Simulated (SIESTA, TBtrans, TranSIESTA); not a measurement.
# Green-function transport: Pb(111) with the stacking steps - + - + -, part 2 of 2

Aim: how much does the transmission of Pb(111) with the stacking steps - + - + - hang on the level of theory, and what does each level cost? The current runs along the third cell vector; the first and last atoms are layers of the leads.

SIESTA 5.4.2, TranSIESTA 5.4.2 and TBtrans 5.4.2; PBE, numerical atomic orbitals (DZP), PseudoDojo norm-conserving files converted to PSML; other levels are named step by step (the session's first sound run).

So far, transmission at the Fermi level: step 4 (transmission at zero bias, case PBE, DZP) 1.01; step 6 (case basis SZP) 1.02; step 8 (LDA PseudoDojo norm-conserving, case functional LDA) 0.994.

### 9. Self-consistent junction, 0 V, case periodic cell

This step: PBE, numerical atomic orbitals (DZP), PseudoDojo norm-conserving files converted to PSML; periodic run of the junction (SIESTA 5.4.2).

Changed here: periodic cell. A periodic run needs no contour and no self-energies in its cycle; at zero bias it agrees with the open one where the leads screen well.

Contents of DEV.fdf:

```
SystemLabel DEV
NumberOfAtoms 18
NumberOfSpecies 1
%block ChemicalSpeciesLabel
  1 82 Pb
%endblock ChemicalSpeciesLabel
LatticeConstant 1.0 Ang
%block LatticeVectors
  3.556747 0.000000 0.000000
  1.778374 3.080233 0.000000
  0.000000 0.000000 52.273293
%endblock LatticeVectors
AtomicCoordinatesFormat Ang
%block AtomicCoordinatesAndAtomicSpecies
  0.000000 0.000000 1.452036 1
  1.778374 1.026744 4.356108 1
  3.556747 2.053489 7.260180 1
  0.000000 0.000000 10.164251 1
  1.778374 1.026744 13.068323 1
  3.556747 2.053489 15.972395 1
  1.778374 1.026744 18.876467 1
  3.556747 2.053489 21.780539 1
  1.778374 1.026744 24.684611 1
  3.556747 2.053489 27.588683 1
  1.778374 1.026744 30.492754 1
  3.556747 2.053489 33.396826 1
  0.000000 0.000000 36.300898 1
  1.778374 1.026744 39.204970 1
  3.556747 2.053489 42.109042 1
  0.000000 0.000000 45.013114 1
  1.778374 1.026744 47.917186 1
  3.556747 2.053489 50.821257 1
%endblock AtomicCoordinatesAndAtomicSpecies
XC.Functional GGA
XC.Authors PBE
PAO.BasisSize DZP
PAO.EnergyShift 0.01 Ry
PAO.SplitNorm 0.15
Mesh.Cutoff 250 Ry
ElectronicTemperature 300 K
Spin non-polarized
MaxSCFIterations 200
SCF.MustConverge true
SCF.DM.Tolerance 0.0001
SCF.H.Tolerance 0.001 eV
SCF.Mixer.Method Pulay
SCF.Mixer.Weight 0.05
SCF.Mixer.History 10
WriteMullikenPop 1
%block kgrid.MonkhorstPack
  8 0 0 0.0
  0 8 0 0.0
  0 0 2 0.0
%endblock kgrid.MonkhorstPack
%block TS.Elecs
  Left
  Right
%endblock TS.Elecs
%block TS.Elec.Left
  HS ELEC.TSHS
  chemical-potential Left
  semi-inf-direction -A3
  electrode-position 1
  bulk true
  Eta 0.0001 eV
  Out-of-core true
  tbt.Out-of-core false
%endblock TS.Elec.Left
%block TS.Elec.Right
  HS ELEC.TSHS
  chemical-potential Right
  semi-inf-direction +A3
  electrode-position end -1
  bulk true
  Eta 0.0001 eV
  Out-of-core true
  tbt.Out-of-core false
%endblock TS.Elec.Right
%block TS.ChemPots
  Left
  Right
%endblock TS.ChemPots
%block TS.ChemPot.Left
  mu V/2
  contour.eq
    begin
      C-Left
      T-Left
    end
%endblock TS.ChemPot.Left
%block TS.Contour.C-Left
  part circle
  from -40.0 eV + V/2 to -10 kT + V/2
  points 25
  method g-legendre
%endblock TS.Contour.C-Left
%block TS.Contour.T-Left
  part tail
  from prev to inf
  points 10
  method g-fermi
%endblock TS.Contour.T-Left
%block TS.ChemPot.Right
  mu -V/2
  contour.eq
    begin
      C-Right
      T-Right
    end
%endblock TS.ChemPot.Right
%block TS.Contour.C-Right
  part circle
  from -40.0 eV - V/2 to -10 kT - V/2
  points 25
  method g-legendre
%endblock TS.Contour.C-Right
%block TS.Contour.T-Right
  part tail
  from prev to inf
  points 10
  method g-fermi
%endblock TS.Contour.T-Right
TS.Elecs.Neglect.Principal true
TS.Contours.Eq.Pole 2.5 eV
%block TS.Contours.nEq
  neq
%endblock TS.Contours.nEq
%block TS.Contour.nEq.neq
  part line
  from -|V|/2 - 5 kT to |V|/2 + 5 kT
  delta 0.02 eV
  method mid-rule
%endblock TS.Contour.nEq.neq
Diag.ParallelOverK true
SaveElectrostaticPotential true
DM.UseSaveDM true
SolutionMethod diagon
TS.HS.Save true
```

Started as:

```bash
> OMP_NUM_THREADS=1 mpirun -n 2 siesta DEV.fdf > periodic.scf0.out
```

The job ended after 1.9 min (2 MPI ranks of Intel Xeon Platinum 8375C at 2.90GHz (Ice Lake), shared host; peak memory 0.68 GiB).

Counted from each run's Fermi level, the end layer's on-site energies lie 0.012 eV from those of the bulk electrode, a small step on average.

### 10. T(E) at 0 V, case periodic cell

This step: PBE, numerical atomic orbitals (DZP), PseudoDojo norm-conserving files converted to PSML; Hamiltonian of the periodic cell between leads' self-energies (TBtrans 5.4.2).

Contents of TBT.fdf:

```
TS.Voltage 0 eV
TBT.HS DEV.TSHS
%block TBT.k
  14 0 0 0.0
  0 14 0 0.0
  0 0 1 0.0
%endblock TBT.k
%block TBT.Contour.line
  from -1.02 eV to 1.02 eV
  delta 0.04 eV
  method mid-rule
%endblock TBT.Contour.line
TBT.T.Bulk true
TBT.DOS.Gf true
TBT.T.Eig 0
TBT.Elecs.Eta 0.0001 eV
%include DEV.fdf
```

Started as:

```bash
> OMP_NUM_THREADS=1 mpirun -n 2 tbtrans TBT.fdf > periodic.tbt0.out
```

Wall time 41 s (2 MPI ranks); peak memory 0.21 GiB.

One spin. Table of transmission by energy, zero at the Fermi level:

energy (eV), transmission and a bar from the least value:
```
   -1.000       0.94 ##########
   -0.920       0.94 ##########
   -0.880       0.93 ########
   -0.800       0.90 ######
   -0.720       0.95 ###########
   -0.640       0.85 
   -0.600       0.91 #######
   -0.520       0.93 #########
   -0.440       0.96 ############
   -0.400       0.98 ##############
   -0.360       0.98 ##############
   -0.320       0.96 ############
   -0.240       0.98 ##############
   -0.160       1.03 ####################
   -0.120       1.02 ##################
   -0.040       0.95 ###########
    0.000       1.02 ###################
    0.040       1.05 ######################
    0.120       1.06 #######################
    0.160       1.05 ######################
    0.240       1.09 ##########################
    0.280       1.09 ##########################
    0.320       1.03 ####################
    0.360       1.04 #####################
    0.440       1.10 ############################
    0.480       1.12 ##############################
    0.520       1.09 ##########################
    0.600       1.06 #######################
    0.640       1.05 ######################
    0.720       1.03 ####################
    0.800       1.06 #######################
    0.880       1.08 #########################
    0.920       1.11 #############################
    1.000       1.11 #############################
```

The conductance is 1.01 G0, within 0.5 % of that of the case PBE, DZP. Per area that is a resistance of 0.00140 Ω µm², or 0.262 fΩ m² once the contact resistance of the lead's 1.248 channels (thermal mean) is taken off.

### 11. Self-consistent junction, 0 V, case basis SZ

This step: PBE, numerical atomic orbitals (SZ), PseudoDojo norm-conserving files converted to PSML; open system by non-equilibrium Green functions (TranSIESTA 5.4.2).

Changed here: basis SZ. A smaller basis is cheaper as a rule and a larger one more complete; the conductance shows what that is worth. The electrode was run again at this level first.

Edit DEV.fdf of step 9 so:

```diff
@@ -35,3 +35,3 @@
 XC.Authors PBE
-PAO.BasisSize DZP
+PAO.BasisSize SZ
 PAO.EnergyShift 0.01 Ry
@@ -43,4 +43,6 @@
 SCF.MustConverge true
-SCF.DM.Tolerance 0.0001
-SCF.H.Tolerance 0.001 eV
+SCF.DM.Tolerance 0.002
+SCF.H.Tolerance 0.03 eV
+TS.SCF.DM.Tolerance 0.0001
+TS.SCF.H.Tolerance 2.205e-04 Ry
 SCF.Mixer.Method Pulay
@@ -136,3 +138,5 @@
 DM.UseSaveDM true
-SolutionMethod diagon
-TS.HS.Save true
+SolutionMethod transiesta
+TS.Voltage 0 eV
+TS.SCF.dQ.Converge false
+TS.Contours.nEq.Eta 0.005 eV
```

Started as:

```bash
> OMP_NUM_THREADS=1 mpirun -n 2 siesta DEV.fdf > sz.scf0.out
```

Wall time 34 s (2 MPI ranks); peak memory 0.47 GiB.

The open region is not held to a fixed charge; it ends 0.0011 electron over neutrality, which is small.

### 12. Transmission at zero bias, case basis SZ

This step: PBE, numerical atomic orbitals (SZ), PseudoDojo norm-conserving files converted to PSML; open system by non-equilibrium Green functions (TBtrans 5.4.2).

Edit TBT.fdf of step 10 so:

```diff
@@ -1,3 +1,2 @@
 TS.Voltage 0 eV
-TBT.HS DEV.TSHS
 %block TBT.k
```

Started as:

```bash
> OMP_NUM_THREADS=1 mpirun -n 2 tbtrans TBT.fdf > sz.tbt0.out
```

Elapsed: 9.2 s, on 2 MPI ranks; peak memory 0.21 GiB.

One spin. Transmission against energy, zero at the Fermi level:

```
energy (eV)  transmission
     -1.000         0.954
     -0.920         0.954
     -0.800         0.990
     -0.720         0.882
     -0.640          1.03
     -0.600          1.00
     -0.520         0.974
     -0.440         0.993
     -0.400          1.00
     -0.320         0.977
     -0.240          1.03
     -0.160          1.06
     -0.040          1.02
      0.000          1.10
      0.040          1.09
      0.160          1.09
      0.240          1.12
      0.280          1.12
      0.320          1.11
      0.440          1.07
      0.520          1.12
      0.600          1.07
      0.720          1.04
      0.800          1.02
      0.920          1.02
      1.000          1.06
```

The conductance is 1.07 G0, 6.4 % over that of the case PBE, DZP. Per area that is a resistance of 0.00132 Ω µm², or 0.204 fΩ m² once the contact resistance of the lead's 1.270 channels (thermal mean) is taken off.

### 13. The ladder of levels

This step: transmission of one junction over levels of basis, functional and code, with cost (SIESTA post-processed).

The levels are set side by side. They share one geometry, unless a row names other leads, so they differ by the settings that each row names.

Times from shared hosts. Ladder, by row:

```
         level  program  T at E_F, sum over listed spins  conductance (G0)  r.m.s. of T(E) from the first row  core-minutes, all zero-bias steps
      PBE, DZP  TBtrans                            1.011             1.009                                  0                                8.6
     basis SZP  TBtrans                            1.019             1.014                           0.005626                               4.68
functional LDA  TBtrans                           0.9945            0.9975                            0.01763                               6.88
 periodic cell  TBtrans                             1.02             1.013                           0.005199                               5.52
      basis SZ  TBtrans                            1.102             1.073                            0.05007                               1.55
```

1e-10 stands for smaller values and for energies where a level's lead has no channel. Transmission against energy, zero at the Fermi level:

```
energy (eV)  PBE, DZP  basis SZP  functional LDA  periodic cell  basis SZ
     -1.000     0.937      0.940           0.928          0.938     0.954
     -0.920     0.938      0.940           0.935          0.939     0.954
     -0.800     0.902      0.907           0.889          0.903     0.990
     -0.720     0.948      0.955           0.905          0.949     0.882
     -0.680     0.890      0.888           0.894          0.880     0.933
     -0.600     0.903      0.916           0.829          0.912      1.00
     -0.520     0.931      0.933           0.929          0.929     0.974
     -0.400     0.976      0.980           0.973          0.977      1.00
     -0.280     0.927      0.929           0.932          0.930      1.00
     -0.200      1.01       1.01            1.00           1.01      1.06
     -0.160      1.02       1.03            1.02           1.03      1.06
     -0.120      1.02       1.02            1.03           1.02      1.03
      0.000      1.01       1.02           0.994           1.02      1.10
      0.120      1.06       1.06            1.05           1.06      1.09
      0.200      1.07       1.06            1.06           1.07      1.10
      0.280      1.09       1.09            1.08           1.09      1.12
      0.400      1.05       1.06            1.05           1.06      1.07
      0.480      1.12       1.13            1.11           1.12      1.12
      0.520      1.10       1.10            1.10           1.09      1.12
      0.600      1.06       1.07            1.04           1.06      1.07
      0.680      1.02       1.02            1.01           1.02      1.04
      0.800      1.06       1.06            1.04           1.06      1.02
      0.920      1.10       1.10            1.09           1.11      1.02
      1.000      1.11       1.11            1.10           1.11      1.06
```

### 14. The electrode run with other settings

This step: PBE, numerical atomic orbitals (DZP), PseudoDojo norm-conserving files converted to PSML; periodic bulk run (SIESTA 5.4.2).

System of this step: principal layer of the lead. The cell holds 3 atoms: 3 Pb. Its edges and angles: a = 3.557 Å, b = 3.557 Å, c = 9.583 Å, α = 90.0°, β = 90.0°, γ = 60.0°. The structure's axis is c.

Contents of ELEC.fdf:

```
SystemLabel ELEC
NumberOfAtoms 3
NumberOfSpecies 1
%block ChemicalSpeciesLabel
  1 82 Pb
%endblock ChemicalSpeciesLabel
LatticeConstant 1.0 Ang
%block LatticeVectors
  3.556747 0.000000 0.000000
  1.778374 3.080233 0.000000
  0.000000 0.000000 9.583400
%endblock LatticeVectors
AtomicCoordinatesFormat Ang
%block AtomicCoordinatesAndAtomicSpecies
  0.000000 0.000000 1.452036 1
  1.778374 1.026744 4.356108 1
  3.556747 2.053489 7.260180 1
%endblock AtomicCoordinatesAndAtomicSpecies
XC.Functional GGA
XC.Authors PBE
PAO.BasisSize DZP
PAO.EnergyShift 0.01 Ry
PAO.SplitNorm 0.15
Mesh.Cutoff 250 Ry
ElectronicTemperature 300 K
Spin non-polarized
MaxSCFIterations 50
SCF.MustConverge true
SCF.DM.Tolerance 0.0001
SCF.H.Tolerance 0.001 eV
SCF.Mixer.Method Pulay
SCF.Mixer.Weight 0.05
SCF.Mixer.History 10
WriteMullikenPop 1
%block kgrid.MonkhorstPack
  8 0 0 0.0
  0 8 0 0.0
  0 0 12 0.0
%endblock kgrid.MonkhorstPack
Diag.ParallelOverK true
TS.HS.Save true
```

Started as:

```bash
> OMP_NUM_THREADS=1 mpirun -n 2 siesta ELEC.fdf > dzp.v0.lead.out
```

It took 14 s on 2 MPI ranks; peak memory 0.39 GiB.

The run finished. A setting was moved off its sound value on purpose, so it serves as a test and not as the result.

The fault put into the input: an electrode period that doesn't match its atoms (period = 9.5834).

The electrode cell no longer repeats the junction's end layers, so its self-energy belongs to another crystal; the period must be that of the atoms.

### 15. Self-consistent junction, 0 V, case period 9.5834 Å

This step: PBE, numerical atomic orbitals (DZP), PseudoDojo norm-conserving files converted to PSML; open system by non-equilibrium Green functions (TranSIESTA 5.4.2).

System of this step: Pb(111) with the stacking steps - + - + -. The cell holds 18 atoms: 18 Pb. Its edges and angles: a = 3.557 Å, b = 3.557 Å, c = 52.273 Å, α = 90.0°, β = 90.0°, γ = 60.0°. Regions: left electrode layer, 3 atoms (3 Pb); scattering region, 12 atoms (12 Pb); right electrode layer, 3 atoms (3 Pb). The structure's axis is c.

Changed here: period 9.5834 Å.

Edit DEV.fdf of step 11 so:

```diff
@@ -35,3 +35,3 @@
 XC.Authors PBE
-PAO.BasisSize SZ
+PAO.BasisSize DZP
 PAO.EnergyShift 0.01 Ry
@@ -41,3 +41,3 @@
 Spin non-polarized
-MaxSCFIterations 200
+MaxSCFIterations 50
 SCF.MustConverge true
```

Started as:

```bash
> OMP_NUM_THREADS=1 mpirun -n 2 siesta DEV.fdf > dzp.v0.scf0.out
```

The job ended after 3.4 min (2 MPI ranks; peak memory 0.69 GiB).

The run finished; it serves as a test, and its numbers are not taken as the result.

Side by side:

```
                            quantity  this run  sound run  difference
excess charge of the open region (e)    0.0764    0.00356      0.0728
```

The two runs differ clearly in the excess charge of the open region: 0.0764 e against 0.00356 e.

### 16. Transmission at zero bias, case period 9.5834 Å

This step: PBE, numerical atomic orbitals (DZP), PseudoDojo norm-conserving files converted to PSML; open system by non-equilibrium Green functions (TBtrans 5.4.2).

TBT.fdf is that of step 12.

Started as:

```bash
> OMP_NUM_THREADS=1 mpirun -n 2 tbtrans TBT.fdf > dzp.v0.tbt0.out
```

Elapsed: 35 s, on 2 MPI ranks; peak memory 0.21 GiB.

The run finished; it serves as a test, and its numbers are not taken as the result.

The two runs compared:

```
                       quantity  this run  sound run  difference
transmission at the Fermi level   0.56048     1.0113      -0.451
      open channels of the lead   0.80058     1.2292      -0.429
               conductance (G₀)   0.57854     1.0087      -0.430
    conductance per area (S/m²)  4.092e14   7.134e14     -3.0e14
```

The two runs differ clearly in the transmission at the Fermi level: 0.560 against 1.01.

### 17. What came out

| Item | Value |
| --- | --- |
| conductance, PBE, DZP | 1.01 G₀ |
| conductance, basis SZP | 1.01 G₀ |
| conductance, functional LDA | 0.998 G₀ |
| conductance, periodic cell | 1.01 G₀ |
| conductance, basis SZ | 1.07 G₀ |

The conductance is 1.01 G0 by PBE, DZP and spans 0.998 (functional LDA) to 1.07 G0 (basis SZ) over the 5 levels of the ladder counted here; side tests aren't counted. So the choice moves it by 7.6 %; the share of each level's own lead channels that is reflected runs from 16 to 20 %. In the case PBE, DZP the junction passes 81 % of what the lead's channels allow. Among rungs that give a conductance the cost spans 1.6 to 8.6 core-minutes on shared hosts, where costs within about 30 % count as alike and the number of cycles enters too; among the ladder's rungs the cheapest within 10 % of the conductance by PBE, DZP is basis SZ, a match at the Fermi level that need not hold over the whole curve. The geometry stands as built, unrelaxed. The transverse mesh and the energy step were not refined, so the conductance is not shown to be converged. TranSIESTA warns that the electrodes have fewer than the 20 k-points along the current that it recommends. Spin-orbit coupling is left out. Of the session's 19 records, 4 are not shown: repeated electrode runs and relaxations, cycles of the same form as earlier ones, some side tests of settings, or summaries that rest on unsound runs.

[Logs are printed without paths, hosts, clocks, repeated set-up lines and the standing remarks that a program may print on its own settings, such as how far it seeks lower states.]

[Hosts, paths, dates, database ids (printed as entryN), source tags and the programs' standing remarks are cut or masked in the printed files.]
